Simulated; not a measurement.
# Zn2CuO3: relaxing a made-up structure, part 2 of 2

This structure for Zn2CuO3 is made up. Its elements were placed in a known structure type with a cell scaled to their sizes. What cell does the guess relax to, and how far off was it?

DFT, PBE, plane-wave PAW, files of the set soft_1, scalar-relativistic, ferromagnetic start, cell and ions relaxed at zero pressure; PAW set soft_1 (the session's first sound run).

So far: Set-up; Relaxing cell and atoms. The relaxed cell has a, b, c = 2.958, 3.761, 11.317 Å (conventional setting).

### Step 3. Electronic structure of the relaxed cell

A second self-consistent run takes a narrower smearing and the mesh shown in its input; the bands follow along the standard path of the relaxed lattice.

This step: DFT, PBE, plane-wave PAW, files of the set soft_1, scalar-relativistic, no spin, bands and density of states at the relaxed cell; PAW set soft_1.

Contents of input.yaml:

```yaml
crystal:
  lattice:
    - [-1.479005617, 1.8804326854, 5.6586703718]
    - [1.479005617, -1.8804326854, 5.6586703718]
    - [1.479005617, 1.8804326854, -5.6586703718]
  atoms:
    - { symbol: Zn, position: [0.8443616166, 0.3443616166, 0.5] }
    - { symbol: Zn, position: [0.1556383834, 0.6556383834, 0.5] }
    - { symbol: Cu, position: [0.5, 0.0, 0.5] }
    - { symbol: O, position: [0.0, 0.0, 0.0] }
    - { symbol: O, position: [0.6695225911, 0.1695225911, 0.5] }
    - { symbol: O, position: [0.3304774089, 0.8304774089, 0.5] }
kpoints:
  mp_grid: { grid: [14, 14, 14] }
  band_path:
    path:
      - [[0.0, 0.0, 0.0], [-0.26707854, 0.26707854, 0.26707854], [-0.04468603, 0.04468603, 0.48947106], [0.0, 0.0, 0.5], [0.25, 0.25, 0.25], [0.0, 0.5, 0.0], [0.26707854, 0.73292146, -0.26707854], [0.5, 0.5, -0.5], [0.0, 0.0, 0.0], [0.27760748, -0.27760748, 0.27760748], [0.5, 0.0, 0.0], [0.25, 0.25, 0.25]]
      - [[0.04468603, -0.04468603, 0.51052894], [0.27760748, -0.27760748, 0.27760748]]
      - [[0.72239252, 0.27760748, -0.27760748], [0.5, 0.5, -0.5]]
    npoints: 6
scf:
  occupations: { method: fermi_dirac, width: 0.03 }
  n_extra_bands: 10
hamiltonian:
  xc: pbe
  pseudopotentials: { kind: paw, paw: { folder: soft_1 } }
output:
  forces: true
  stress: true
  write_bands: true
  dos: { projected: true }
  write_density: true
  write_potential: true
  elf: true
  volumetric_format: npy
```

On the command line:

```bash
dft run input.yaml --threads 4 --pin off --max-ram 10240MiB --backend cpu --events-out ev --progress --plain --runs-dir out
```

Numbers of over 12 decimals in the logs are rounded to 6 here.

The log of the run:

```text
[...]
Crystal: 6 atoms, lattice volume = 62.951 Å³
Basis set: ecut = 420 eV, 1229 PW (Γ), FFT grids on a1−a2, a2, a2+a3, exchange–correlation on 64×90×40 points (8 copies of the dense FFT grid, shifted against one another)
Bands: 41, of which v1, the nominal top of the filled ones, is band 31 counted from 1 (30 counted from 0)
Symmetry: 8 space group operations
[...]
k-points: 428 of 2744
[...]
SCF iter   1: F=—  HF=-14963.553896 eV  |F-HF|=—  |Δ(HF+E_count)|=         —  Δρ=9.82e-2  dr2=2.70e0  ethr=3.10e-3  ⟨swp⟩=6.1  Hψ=73354  notcnv=0  defer=13
[...]
SCF iter  12: F=-14962.936536 eV  HF=-14962.936536 eV  |F-HF|=6.21e-9  |Δ(HF+E_count)|=   2.16e-8  Δρ=2.54e-6  dr2=1.00e-8  ethr=8.06e-11  ⟨swp⟩=7.1  Hψ=94239  notcnv=0
SCF 1 converged in 12 iterations: F = -14962.936536 eV  dr2 = 1.00e-8
[...]
NSCF: frozen V_eff on 81 k-points
SCF converged after 12 iterations
Free energy (F): -14962.936536 eV
[...]
Internal energy: -14962.934075 eV  (E = F + TS)
E sigma→0 (E₀):  -14962.935306 eV
Entropy (-TS):   -0.002460 eV (-0.410 meV/atom)
Fermi energy:    10.595144 eV
[...]
--- Forces (eV/Å), atoms counted from 1 ---
  atom   1  Zn    -0.00000000    -0.00000000    -0.00005048
  atom   2  Zn     0.00000000     0.00000000     0.00005048
  atom   3  Cu    -0.00000000     0.00000000     0.00000000
  atom   4  O      0.00000000    -0.00000000     0.00000000
  atom   5  O      0.00000000    -0.00000000     0.00756245
  atom   6  O     -0.00000000     0.00000000    -0.00756245
  max |Σ_I F_I| component: 7.65e-29 eV/Å
--- Stress (GPa, compression-positive) ---
        0.000655      -0.000000       0.000000
       -0.000000       0.061639      -0.000000
        0.000000      -0.000000      -0.079231
  P = ⅓ Tr σ = -0.0056 GPa (-0.056 kbar)
--- Band table (eV; the first three rows and the last of 428) ---
  k-point 0: bands = [... 27 lower, 8.3496, 9.0083, 9.1126, 9.2566, 10.3518, 14.1727, 16.2591, 19.4752, ... 6 higher]
  k-point 1: bands = [... 27 lower, 8.4392, 8.8876, 9.2236, 9.2932, 10.8659, 14.2774, 16.2863, 19.0345, ... 6 higher]
  k-point 2: bands = [... 27 lower, 8.5410, 8.7177, 9.1599, 9.7318, 11.8888, 14.5535, 16.3166, 18.4507, ... 6 higher]
  k-point 427: bands = [... 27 lower, 8.8921, 8.9371, 8.9549, 9.6973, 12.6929, 12.9658, 14.3236, 20.5009, ... 6 higher]
```

Wall time 17 s (4 threads of INTEL XEON PLATINUM 8581C at 2.30GHz (Emerald Rapids), shared host); peak memory 1 GiB.

Numbers from this step:

```
free energy             : -14962.9365 eV
energy at zero smearing : -14962.9353 eV
smearing term TS        : 0.002460 eV
Fermi energy            : 10.60 eV
pressure                : -0.005645 GPa
```

From bands.tsv, the bands that come nearest the Fermi level along the path, at its corners, in eV from the Fermi level:

```tsv
point	band 27	band 28	band 29	band 30	band 31	band 32	band 33	band 34
Γ	-2.27	-2.25	-1.59	-1.48	-1.34	-0.24	3.58	5.66
X	-2.23	-1.87	-1.57	-1.35	-0.80	3.64	4.33	5.14
L	-1.80	-1.75	-1.75	-1.46	0.61	2.60	3.02	4.50
T	-1.79	-1.76	-1.73	-1.43	0.64	2.53	2.94	4.47
W	-1.94	-1.78	-1.74	-1.43	0.52	2.80	2.95	4.32
R	-2.15	-1.89	-1.80	-1.40	-0.76	4.04	4.20	4.54
X1	-2.23	-1.87	-1.57	-1.35	-0.80	3.64	4.33	5.14
Z	-2.77	-1.70	-1.66	-1.64	-0.90	2.10	2.37	3.73
Γ	-2.27	-2.25	-1.59	-1.48	-1.34	-0.24	3.58	5.66
Y	-1.57	-1.50	-1.01	-0.85	0.77	3.16	4.28	4.94
S	-1.75	-1.46	-1.09	-0.84	0.78	3.22	4.68	5.14
W	-1.94	-1.78	-1.74	-1.43	0.52	2.80	2.95	4.32
L1	-1.80	-1.75	-1.75	-1.46	0.61	2.60	3.02	4.50
Y	-1.57	-1.50	-1.01	-0.85	0.77	3.16	4.28	4.94
Y1	-1.57	-1.50	-1.01	-0.85	0.77	3.16	4.28	4.94
Z	-2.77	-1.70	-1.66	-1.64	-0.90	2.10	2.37	3.73
```

ELF in the ac plane of the conventional cell at fractional y = 0.000, with atoms of Zn and Cu and O within 0.2 Å of it. It is the smooth field of the valence electrons, not physical close to the nuclei.

Ten even steps from '0' (0.00) to '9' (0.80), each cell a mean:
```
89996311147998
87642111112568
22111000001112
11110000001111
01111000001110
00112222222110
01357888887521
02589976799741
01479988899631
01234555554311
11111122111111
11222367522221
11222245322211
01112222222111
01246777776421
02589976899741
01489987899741
00245677765310
00111111111110
01111000001111
11111000001111
43211110111234
99863211124789
67997410148997
```
Columns run along a (3.0 Å), rows up along c (11.3 Å), edges of the conventional cell, whose origin can differ from the input's. Atoms in or near the plane, at fractional coordinates: Zn at (0.50, 0.84), Zn at (0.50, 0.16), Cu at (0.50, 0.50), O at (0.00, 0.00), O at (0.50, 0.67), O at (0.50, 0.33).

Valence density in the ac plane of the conventional cell at fractional y = 0.000, with atoms of Zn and Cu and O within 0.2 Å of it. It is the smooth field of the valence electrons, not physical close to the nuclei.

Ten steps, logarithmic in the rise over the least value, from '0' (0 e/Å³) to '9' (53 e/Å³), each cell a mean:
```
54321000001234
21110000000111
00001355431000
00013689852100
00012356531000
00000111110000
00001233321000
00013455542100
00012345432100
00001122210000
00001344431000
00014799863100
00013688753100
00001122211000
00001223221000
00012455542100
00012455432100
00001122211000
00001122210000
00012578742100
00013578752100
00001233211000
32210000000123
55421000001345
```
Columns run along a (3.0 Å), rows up along c (11.3 Å), edges of the conventional cell, whose origin can differ from the input's. Atoms in or near the plane, at fractional coordinates: Zn at (0.50, 0.84), Zn at (0.50, 0.16), Cu at (0.50, 0.50), O at (0.00, 0.00), O at (0.50, 0.67), O at (0.50, 0.33).

Electrostatic potential energy in the ac plane of the conventional cell at fractional y = 0.000, with atoms of Zn and Cu and O within 0.2 Å of it. With pseudopotentials it is smooth inside the atoms' cores, unlike the true potential.

Ten even steps from '0' (-58 eV) to '9' (15 eV), each cell a mean:
```
34589999999754
88999887889998
99986422246899
99863100014789
99975321236899
99998877789999
99999766689999
99997432347999
99998544468999
99999887889999
99987543457999
99874100014799
99974200125899
99998766678999
99999876789999
99997433357999
99997543458999
99999887899999
99998655678999
99874200025799
99864100024799
99987544467999
67899999999987
23479999999643
```
Columns run along a (3.0 Å; values clipped at the 3rd and 97th percentile), rows up along c (11.3 Å), edges of the conventional cell, whose origin can differ from the input's. Atoms in or near the plane, at fractional coordinates: Zn at (0.50, 0.84), Zn at (0.50, 0.16), Cu at (0.50, 0.50), O at (0.00, 0.00), O at (0.50, 0.67), O at (0.50, 0.33).

### Step 4. Summary of results

```yaml
space_group_relaxed: Immm
conventional_cell: a = 2.958, b = 3.761, c = 11.317 Å; α = 90.0°, β = 90.0°, γ = 90.0°
volume_per_atom: 10.49 Å³ (guess 11.07)
total_moment: 0.00 μB in the cell of 6 atoms
```

In words: Zn2CuO3 relaxes to Immm with a = 2.958, b = 3.761 and c = 11.317 Å. The guessed volume was 6 % too large. The space group Immm was held in the relaxation, so the end point is a stationary structure within it and may be a saddle against distortions or other arrangements. The moments died out from this one start and weren't seeded again at the relaxed cell. Bands cross the Fermi level, so it is a metal or semimetal at this level. The electron count is odd, which forces that without spin polarisation or a larger cell. On the 14×14×14 mesh with the narrower smearing (relaxed on 11×11×11) the largest force component is 0.008 eV/Å and the largest stress component is 0.079 GPa, against the relaxation's thresholds of 0.015 eV/Å and 0.05 GPa. The cutoff wasn't tested. No dispersion term is used, so weakly bound directions may come out too long. Nothing here tests whether the compound is stable against decomposition.

[Logs are printed without paths, hosts, clocks, repeated set-up lines and the standing remarks that a program may print on its own settings, such as how far it seeks lower states.]

[Hosts, paths, dates, database ids (printed as entryN), source tags and the programs' standing remarks are cut or masked in the printed files.]
